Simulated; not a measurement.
# Collinear magnetic orders of 1 ML Co on Nb(110), 1 substrate layers

Aim: find out whether 1 ML Co on Nb(110), 1 substrate layers carries moments, and which collinear order costs least.

Calculated with an electronic-structure code; PBE; plane-wave spin-polarised DFT, collinear, PAW, relaxation of atoms; PAW set soft_1.

**1. Starting point**

The cell holds 2 atoms: 1 Nb and 1 Co. Cell: a = 2.882 Å, b = 2.882 Å, c = 16.115 Å, α = 90.0°, β = 90.0°, γ = 109.5°. pseudomorphic film on a typed substrate lattice, hard-sphere layer spacings, unrelaxed, 14 A of vacuum. Vacuum lies along c.

**2. Coarse relaxation**

The atoms that the input leaves free are moved downhill until their forces fall under the threshold; the cell stays fixed.

input.yaml

```yaml
crystal:
  lattice:
    - [1.66395, -2.353181, 0.0]
    - [1.66395, 2.353181, 0.0]
    - [0.0, 0.0, 16.114917]
  atoms:
    - { symbol: Nb, position: [0.0, 0.0, 0.43438] }
    - { symbol: Co, position: [0.5, 0.5, 0.56562], spin: 2.0 }
magnetization:
  spin_polarized: true
kpoints:
  mp_grid: { grid: [10, 10, 1] }
hamiltonian:
  xc: pbe
  pseudopotentials: { kind: paw, paw: { folder: soft_1 } }
scf:
  occupations: { method: fermi_dirac, width: 0.15 }
  lower_state_search: "off"
relax:
  adjacent_minimum: "off"
  f_tol: 0.05
  max_steps: 40
```

Launch:

```sh
$ dft run input.yaml --threads 4 --pin off --max-ram 8192MiB --backend cpu --events-out ev --progress --plain --runs-dir out
```

Numbers of over 12 decimals in the logs are rounded to 6 here.

What it wrote:

```text
band count auto-derived: 21 (N_el = 30.0; filled up to band 15; 20 by the electrons, moments and atoms)
Engine: dft, aarch64-unknown-linux-gnu
Pseudopotentials: kind: paw
Pseudopotential: Nb, paw, valence charge 13, recommended cutoff 420 eV (normal), soft_1/Nb.paw
Pseudopotential: Co, paw, valence charge 17, recommended cutoff 420 eV (normal), soft_1/Co.paw
Functional definition: PBE
  parameter kappa = 0.804
  parameter beta = 0.066725
  exchange = pbe_x(kappa = kappa, mu = beta*pi^2/3)
  correlation = pbe_c(beta = beta)
Crystal: 2 atoms, lattice volume = 126.198 Å³
Basis set: ecut = 420 eV, 2483 PW (Γ), exchange–correlation on 40×40×216 points (8 copies of the dense FFT grid, shifted against one another)
Bands: 21, of which v1, the nominal top of the filled ones, is band 15 counted from 1 (14 counted from 0)
Symmetry: 4 space group operations
Space group: Cmm2 (ITA 35), of the structure as read, at distance tolerance 5.0e-5 Å
Magnetic group: BNS 35.165 (UNI 263), of the structure as read, at distance tolerance 5.0e-5 Å
k-points: 31 of 100
Non-local potential: Nb, projectors of the file, l = 0: 3, l = 1: 2, l = 2: 2, l = 3: 1
Non-local potential: Co, projectors of the file, l = 0: 3, l = 1: 2, l = 2: 3, l = 3: 1
PAW form: soft (Blöchl's): semilocal exchange-correlation on the pseudo side does not see the compensation charge
PAW one-centre angular grid: Nb, 590 points (default); XC on 64 Gauss nodes
PAW one-centre angular grid: Co, 590 points (default); XC on 64 Gauss nodes
Initial density: superposition of atomic densities (neutral atoms: chi_scale 0, normalization atom)
Starting moments: Σ|m| = 2 μB on 1 of 2 sites
Initial wavefunctions: pseudopotential atomic-orbital guess
Functional: x = pbe(κ = 0.804, μ = 0.219515), c = pbe(β = 0.066725)
SCF iter   1: F=—  HF=-9679.912724 eV  |F-HF|=—  |Δ(HF+E_count)|=         —  Δρ=1.54e-1 (↑3.92e-2 ↓1.54e-1)  dr2=8.38e1  dr2_m=4.57e0  M=0.276 μB ∫|m|=0.408 μB  β_m=0.30  ethr=3.10e-3  ⟨swp⟩=7.1  Hψ=6680  notcnv=0
preconditioner: auto → LDOS  [metal: Δε(μ)=0.015 eV  Ē_g=5.751 eV  σ=0.150 eV  W_gap=0.03  n_scr=10 (ndim 8)  ℏωp=12.4 eV  f_vac=0.605  D(μ)=1.86/eV (n_scr^D=8)]
spin=Collinear: LDOS preconditioning applied to the charge; magnetization (m = ρ↑ − ρ↓) channel mixes plain (no charge-response kernel on spin).
SCF iter   2: F=—  HF=-9676.422181 eV  |F-HF|=—  |Δ(HF+E_count)|=    3.49e0  Δρ=3.92e-2 (↑1.79e-2 ↓3.92e-2)  dr2=1.38e1  dr2_m=2.54e-1  M=0.952 μB ∫|m|=1.112 μB  β_m=0.30  ethr=3.10e-3  ⟨swp⟩=3.5  Hψ=3294  notcnv=0
SCF iter   3: F=—  HF=-9675.795400 eV  |F-HF|=—  |Δ(HF+E_count)|=   6.27e-1  Δρ=2.15e-2 (↑9.25e-3 ↓2.15e-2)  dr2=5.15e-1  dr2_m=1.89e-1  M=1.494 μB ∫|m|=1.668 μB  β_m=1.00  ethr=3.10e-3  ⟨swp⟩=2.4  Hψ=2455  notcnv=0
SCF iter   4: F=—  HF=-9675.777315 eV  |F-HF|=—  |Δ(HF+E_count)|=   1.81e-2  Δρ=8.47e-3 (↑6.94e-3 ↓8.47e-3)  dr2=3.82e-1  dr2_m=2.22e-3  M=1.423 μB ∫|m|=1.681 μB  β_m=0.30  ethr=1.72e-3  ⟨swp⟩=2.3  Hψ=2093  notcnv=0
SCF iter   5: F=—  HF=-9675.852596 eV  |F-HF|=—  |Δ(HF+E_count)|=   7.53e-2  Δρ=2.36e-2 (↑3.68e-3 ↓2.36e-2)  dr2=1.67e0  dr2_m=1.65e-1  M=1.724 μB ∫|m|=1.994 μB  β_m=1.00  ethr=1.27e-3  ⟨swp⟩=2.4  Hψ=2039  notcnv=0
SCF iter   6: F=—  HF=-9675.785402 eV  |F-HF|=—  |Δ(HF+E_count)|=   6.72e-2  Δρ=5.25e-3 (↑5.25e-3 ↓2.48e-3)  dr2=1.70e-1  dr2_m=3.15e-3  M=1.661 μB ∫|m|=1.970 μB  β_m=0.30  ethr=1.27e-3  ⟨swp⟩=1.7  Hψ=1597  notcnv=0
SCF iter   7: F=—  HF=-9675.829534 eV  |F-HF|=—  |Δ(HF+E_count)|=   4.41e-2  Δρ=2.60e-3 (↑2.60e-3 ↓2.37e-3)  dr2=1.56e-3  dr2_m=6.75e-3  M=1.621 μB ∫|m|=1.940 μB  β_m=0.30  ethr=5.68e-4  ⟨swp⟩=1.6  Hψ=1458  notcnv=0
Mixer restart at iter 7: flushing history
spin-set hold released at iteration 7 (site moments contracting): the magnetisation degrees of freedom join the quasi-Newton model from the next iteration; the mixer history was flushed
SCF iter   8: F=—  HF=-9675.852933 eV  |F-HF|=—  |Δ(HF+E_count)|=   2.34e-2  Δρ=1.47e-3 (↑1.47e-3 ↓6.77e-4)  dr2=5.81e-3  dr2_m=7.68e-4  M=1.641 μB ∫|m|=1.966 μB  β_m=0.65  ethr=5.19e-6  ⟨swp⟩=2.0  Hψ=2307  notcnv=0
SCF iter   9: F=—  HF=-9675.876343 eV  |F-HF|=—  |Δ(HF+E_count)|=   2.34e-2  Δρ=3.01e-3 (↑5.84e-4 ↓3.01e-3)  dr2=2.32e-2  dr2_m=3.19e-3  M=1.679 μB ∫|m|=2.020 μB  β_m=0.78  ethr=5.19e-6  ⟨swp⟩=2.0  Hψ=2276  notcnv=0
SCF iter  10: F=—  HF=-9675.881260 eV  |F-HF|=—  |Δ(HF+E_count)|=   4.92e-3  Δρ=2.90e-3 (↑1.75e-3 ↓2.90e-3)  dr2=3.11e-2  dr2_m=4.24e-4  M=1.723 μB ∫|m|=2.081 μB  β_m=0.66  ethr=5.19e-6  ⟨swp⟩=2.1  Hψ=2377  notcnv=0
SCF iter  11: F=—  HF=-9675.879357 eV  |F-HF|=—  |Δ(HF+E_count)|=   1.90e-3  Δρ=9.72e-4 (↑9.72e-4 ↓3.80e-4)  dr2=2.52e-3  dr2_m=4.54e-4  M=1.703 μB ∫|m|=2.063 μB  β_m=0.83  ethr=5.19e-6  ⟨swp⟩=2.0  Hψ=2317  notcnv=0
SCF iter  12: F=—  HF=-9675.880535 eV  |F-HF|=—  |Δ(HF+E_count)|=   1.18e-3  Δρ=6.72e-4 (↑4.55e-4 ↓6.72e-4)  dr2=1.29e-3  dr2_m=2.11e-5  M=1.698 μB ∫|m|=2.059 μB  β_m=0.68  ethr=5.19e-6  ⟨swp⟩=2.5  Hψ=1968  notcnv=0
SCF iter  13: F=—  HF=-9675.880474 eV  |F-HF|=—  |Δ(HF+E_count)|=   6.11e-5  Δρ=1.04e-4 (↑7.47e-5 ↓1.04e-4)  dr2=9.89e-6  dr2_m=7.26e-6  M=1.692 μB ∫|m|=2.053 μB  β_m=0.69  ethr=2.08e-7  ⟨swp⟩=3.8  Hψ=4822  notcnv=0
SCF iter  14: F=-9675.880491 eV  HF=-9675.880491 eV  |F-HF|=7.07e-8  |Δ(HF+E_count)|=   1.75e-5  Δρ=5.89e-5 (↑1.86e-5 ↓5.89e-5)  dr2=4.06e-6  dr2_m=1.44e-6  M=1.691 μB ∫|m|=2.053 μB  ethr=3.30e-8  ⟨swp⟩=4.0  Hψ=3839  notcnv=0
SCF 1 converged in 14 iterations: F = -9675.880491 eV  dr2 = 4.06e-6
[...]
relax step   1: F+E_penalty+E_count = -9675.88049123 eV  Δ(F+E_penalty+E_count) = +0.000e0 eV  max|allowed force component| = 1.448e0 eV/Å  Δτ_max = 0.0000 Å  (14 SCF iters, dr2 threshold 6.25e-5 eV, accepted)
[...]
relax step   2: F+E_penalty+E_count = -9676.21742895 eV  Δ(F+E_penalty+E_count) = -3.369e-1 eV  max|allowed force component| = 4.272e-2 eV/Å  Δτ_max = 0.1950 Å  (9 SCF iters, dr2 threshold 1.00e-4 eV, accepted)
[...]
relax step   3: F+E_penalty+E_count = -9676.21744426 eV  Δ(F+E_penalty+E_count) = -1.531e-5 eV  max|allowed force component| = 4.099e-2 eV/Å  Δτ_max = 0.0000 Å  (8 SCF iters, accepted)
SCF converged after 8 iterations
Magnetization: 1.5606 μB (15.7803 up, 14.2197 down)
Absolute magnetization: 1.7498 μB (∫|ρ↑−ρ↓|, with the PAW one-centre terms)
Spin contamination: 0.0875 ħ² per cell (⟨S²⟩ above its minimum at these occupations)
Per-site moments (μB) at R_I (Å): [(0.094137, 0.988631), (1.312787, 0.988631)]
Free energy (F): -9676.217444 eV
Harris-Foulkes:  -9676.217444 eV  (|F-HF|=9.46e-9)
Internal energy: -9675.975268 eV  (E = F + TS)
E sigma→0 (E₀):  -9676.096356 eV
Entropy (-TS):   -0.242176 eV (-121.088 meV/atom)
Fermi energy:    1.013634 eV
--- Per-component energies (eV) ---
  E_band       = -831.549504
  E_kinetic    = 661.493392
  E_local      = -21601.630850  (includes V_loc(G=0)·N_el)
  E_nonlocal   = 534.253235
  E_hartree    = 10283.688034
  E_xc         = -254.113364
  E_vxc        = -314.075445  (∫ρ·V_xc dr)
  E_paw        = -4657.483431  (= ΣΔE_a)
  E_vpaw       = -678.966965  (= ΣTr[D̂ρ^β])
  E_aug_tail   = 0.000027  (compensation charges beyond the density's cutoff)
  E_ewald      = 5357.817689
  E_smearing   = -0.242176  (= −TS)
  E_closure    = 0.000000  (closes the sum)
  Σ components = -9676.217444   (vs F -9676.217444, Δ=0.00e0)
--- Forces (eV/Å), atoms counted from 1 ---
  atom   1  Nb     0.00000000     0.00000000    -0.04093581
  atom   2  Co    -0.00000000    -0.00000000     0.04104995
  max |Σ_I F_I| component: 1.14e-4 eV/Å
--- Relaxed structure (3 steps of the walk, 3 accepted, 0 SCFs on fresh bases) ---
  F+E_penalty+E_count = -9676.21744426 eV   max|allowed force component| = 4.099e-2 eV/Å
  atoms:
    - { symbol: Nb, position: [-3.252704254964184e-18, -3.252704254964181e-18, 0.446481] }
    - { symbol: Co, position: [0.500000, 0.500000, 0.553519] }
```

Wall time 13 s (4 threads of Arm Neoverse V1, shared host); peak memory 0.48 GiB; 51 s of CPU time.

Relaxation path:

```csv
step,energy less that of the first step (eV),largest force component (eV/Å)
1,0.0000,1.4476
2,-0.3369,0.0427
3,-0.3370,0.0410
```

Forces are held to the 4 operations that the run works with; a distortion that breaks them can't arise in this run.

The atoms that moved most (Å):

```csv
atom,dx,dy,dz,length
Nb1,0.000,0.000,0.195,0.195
Co2,0.000,0.000,-0.195,0.195
```

The relaxed structure:

```xyz
2
Lattice="1.6640 -2.3532 0.0000 1.6640 2.3532 0.0000 0.0000 0.0000 16.1149" Properties=species:S:1:pos:R:3
Nb    0.0000    0.0000    7.1950
Co    1.6639    0.0000    8.9199
```

The relaxation ends 168 meV an atom lower, with a largest force component of 0.041 eV/Å.

**3. Relaxation**

Starting from the last geometry, the atoms are relaxed further.

input.yaml, the sections that differ from step 2:

```yaml
crystal:
  lattice:
    - [1.66395, -2.353181, 0.0]
    - [1.66395, 2.353181, 0.0]
    - [0.0, 0.0, 16.114917]
  atoms:
    - { symbol: Nb, position: [0.0, 0.0, 0.44648059] }
    - { symbol: Co, position: [0.5, 0.5, 0.55351941], spin: 2.0 }
kpoints:
  mp_grid: { grid: [14, 14, 1] }
relax:
  adjacent_minimum: "off"
  f_tol: 0.01
  max_steps: 60
# magnetization, hamiltonian, scf: as in step 2
```

What it wrote:

```text
[...]
Crystal: 2 atoms, lattice volume = 126.198 Å³
Basis set: ecut = 420 eV, 2483 PW (Γ), exchange–correlation on 40×40×216 points (8 copies of the dense FFT grid, shifted against one another)
Bands: 21, of which v1, the nominal top of the filled ones, is band 15 counted from 1 (14 counted from 0)
Symmetry: 4 space group operations
[...]
k-points: 57 of 196
[...]
Starting moments: Σ|m| = 2 μB on 1 of 2 sites
[...]
SCF iter   1: F=—  HF=-9680.376906 eV  |F-HF|=—  |Δ(HF+E_count)|=         —  Δρ=1.43e-1 (↑3.43e-2 ↓1.43e-1)  dr2=6.53e1  dr2_m=4.19e0  M=0.417 μB ∫|m|=0.501 μB  β_m=0.30  ethr=3.10e-3  ⟨swp⟩=7.7  Hψ=13549  notcnv=0
[...]
SCF iter  16: F=-9676.216576 eV  HF=-9676.216576 eV  |F-HF|=1.87e-7  |Δ(HF+E_count)|=   3.06e-6  Δρ=1.20e-5 (↑9.86e-6 ↓1.20e-5)  dr2=3.71e-7  dr2_m=3.24e-8  M=1.567 μB ∫|m|=1.753 μB  ethr=4.20e-9  ⟨swp⟩=2.7  Hψ=9003  notcnv=0
SCF 1 converged in 16 iterations: F = -9676.216576 eV  dr2 = 3.71e-7
[...]
relax step   1: F+E_penalty+E_count = -9676.21657593 eV  Δ(F+E_penalty+E_count) = +0.000e0 eV  max|allowed force component| = 3.541e-2 eV/Å  Δτ_max = 0.0000 Å  (16 SCF iters, dr2 threshold 2.50e-6 eV, accepted)
[...]
relax step   2: F+E_penalty+E_count = -9676.21665392 eV  Δ(F+E_penalty+E_count) = -7.799e-5 eV  max|allowed force component| = 1.286e-2 eV/Å  Δτ_max = 0.0016 Å  (7 SCF iters, accepted)
[...]
relax step   3: F+E_penalty+E_count = -9676.21666605 eV  Δ(F+E_penalty+E_count) = -1.213e-5 eV  max|allowed force component| = 2.244e-4 eV/Å  Δτ_max = 0.0009 Å  (7 SCF iters, accepted)
SCF converged after 7 iterations
Magnetization: 1.5701 μB (15.7851 up, 14.2149 down)
Absolute magnetization: 1.7607 μB (∫|ρ↑−ρ↓|, with the PAW one-centre terms)
[...]
Per-site moments (μB) at R_I (Å): [(0.097690, 0.990139), (1.315828, 0.990139)]
Free energy (F): -9676.216666 eV
[...]
Internal energy: -9675.972441 eV  (E = F + TS)
E sigma→0 (E₀):  -9676.094554 eV
Entropy (-TS):   -0.244225 eV (-122.112 meV/atom)
Fermi energy:    1.013692 eV
[...]
--- Forces (eV/Å), atoms counted from 1 ---
  atom   1  Nb     0.00000000     0.00000000    -0.00017867
  atom   2  Co    -0.00000000     0.00000000     0.00027011
  max |Σ_I F_I| component: 9.14e-5 eV/Å
--- Relaxed structure (3 steps of the walk, 3 accepted, 0 SCFs on fresh bases) ---
  F+E_penalty+E_count = -9676.21666605 eV   max|allowed force component| = 2.244e-4 eV/Å
  atoms:
    - { symbol: Nb, position: [0, 0, 0.446323] }
    - { symbol: Co, position: [0.500000, 0.500000, 0.553677] }
```

It took 22 s on 4 threads; peak memory 0.58 GiB.

No atom moved by 0.005 Å in the relaxation.

**4. Start 1: ferro +**

The first start has every moment pointing the same way.

input.yaml, the sections that differ from step 3:

```yaml
crystal:
  lattice:
    - [1.66395, -2.353181, 0.0]
    - [1.66395, 2.353181, 0.0]
    - [0.0, 0.0, 16.114917]
  atoms:
    - { symbol: Nb, position: [0.0, 0.0, 0.44632309] }
    - { symbol: Co, position: [0.5, 0.5, 0.55367691], spin: 2.0 }
checkpoint:
  write: ground.run
  compress: false
  write_wavefunctions: false
  write_every: 100000
# magnetization, kpoints, hamiltonian, scf: as in step 3
# relax: removed
```

What it wrote:

```text
[...]
Crystal: 2 atoms, lattice volume = 126.198 Å³
Basis set: ecut = 420 eV, 2483 PW (Γ)
Bands: 21, of which v1, the nominal top of the filled ones, is band 15 counted from 1 (14 counted from 0)
Symmetry: 4 space group operations
[...]
k-points: 57 of 196
[...]
Starting moments: Σ|m| = 2 μB on 1 of 2 sites
[...]
SCF iter   1: F=—  HF=-9680.376269 eV  |F-HF|=—  |Δ(HF+E_count)|=         —  Δρ=1.43e-1 (↑3.44e-2 ↓1.43e-1)  dr2=6.55e1  dr2_m=4.19e0  M=0.414 μB ∫|m|=0.499 μB  β_m=0.30  ethr=3.10e-3  ⟨swp⟩=7.7  Hψ=13549  notcnv=0
[...]
SCF iter  17: F=-9676.216647 eV  HF=-9676.216647 eV  |F-HF|=8.80e-9  |Δ(HF+E_count)|=   3.41e-7  Δρ=2.08e-6 (↑1.95e-6 ↓2.08e-6)  dr2=6.88e-9  dr2_m=3.43e-9  M=1.570 μB ∫|m|=1.758 μB  ethr=3.33e-10  ⟨swp⟩=2.6  Hψ=4822  notcnv=0
SCF 1 converged in 17 iterations: F = -9676.216647 eV  dr2 = 6.88e-9
[...]
SCF converged after 17 iterations
Magnetization: 1.5696 μB (15.7848 up, 14.2152 down)
Absolute magnetization: 1.7602 μB (∫|ρ↑−ρ↓|, with the PAW one-centre terms)
[...]
Per-site moments (μB) at R_I (Å): [(0.097546, 0.990139), (1.315715, 0.990139)]
Free energy (F): -9676.216647 eV
[...]
Internal energy: -9675.972396 eV  (E = F + TS)
E sigma→0 (E₀):  -9676.094521 eV
Entropy (-TS):   -0.244251 eV (-122.126 meV/atom)
Fermi energy:    1.013687 eV
[...]
```

The job ended after 11 s (4 threads; peak memory 0.53 GiB; 42 s of CPU time).

Reading the cycles: dr2 is the Hartree energy of the density residual (eV), the measure of convergence; HF is the Harris–Foulkes estimate of the energy, which meets the free energy F at convergence.

Site moment by atom:

```csv
atom,site moment (μB)
Nb1,0.10
Co2,1.32
```

The run ends ferromagnetic, with moments up to 1.32 μB.

(Continued in part 2 of 2.)

[Logs and program files are shortened in this print: banners, set-up blocks, solver, clock and traceback lines can be left out without a mark of their own.]

[Logs are printed without paths, hosts, clocks, repeated set-up lines and the standing remarks that a program may print on its own settings, such as how far it seeks lower states.]

[Hosts, paths, dates, database ids (printed as entryN), source tags and the programs' standing remarks are cut or masked in the printed files.]

[Where a cell is said to come from a database of computed structures, the database is the Materials Project.]
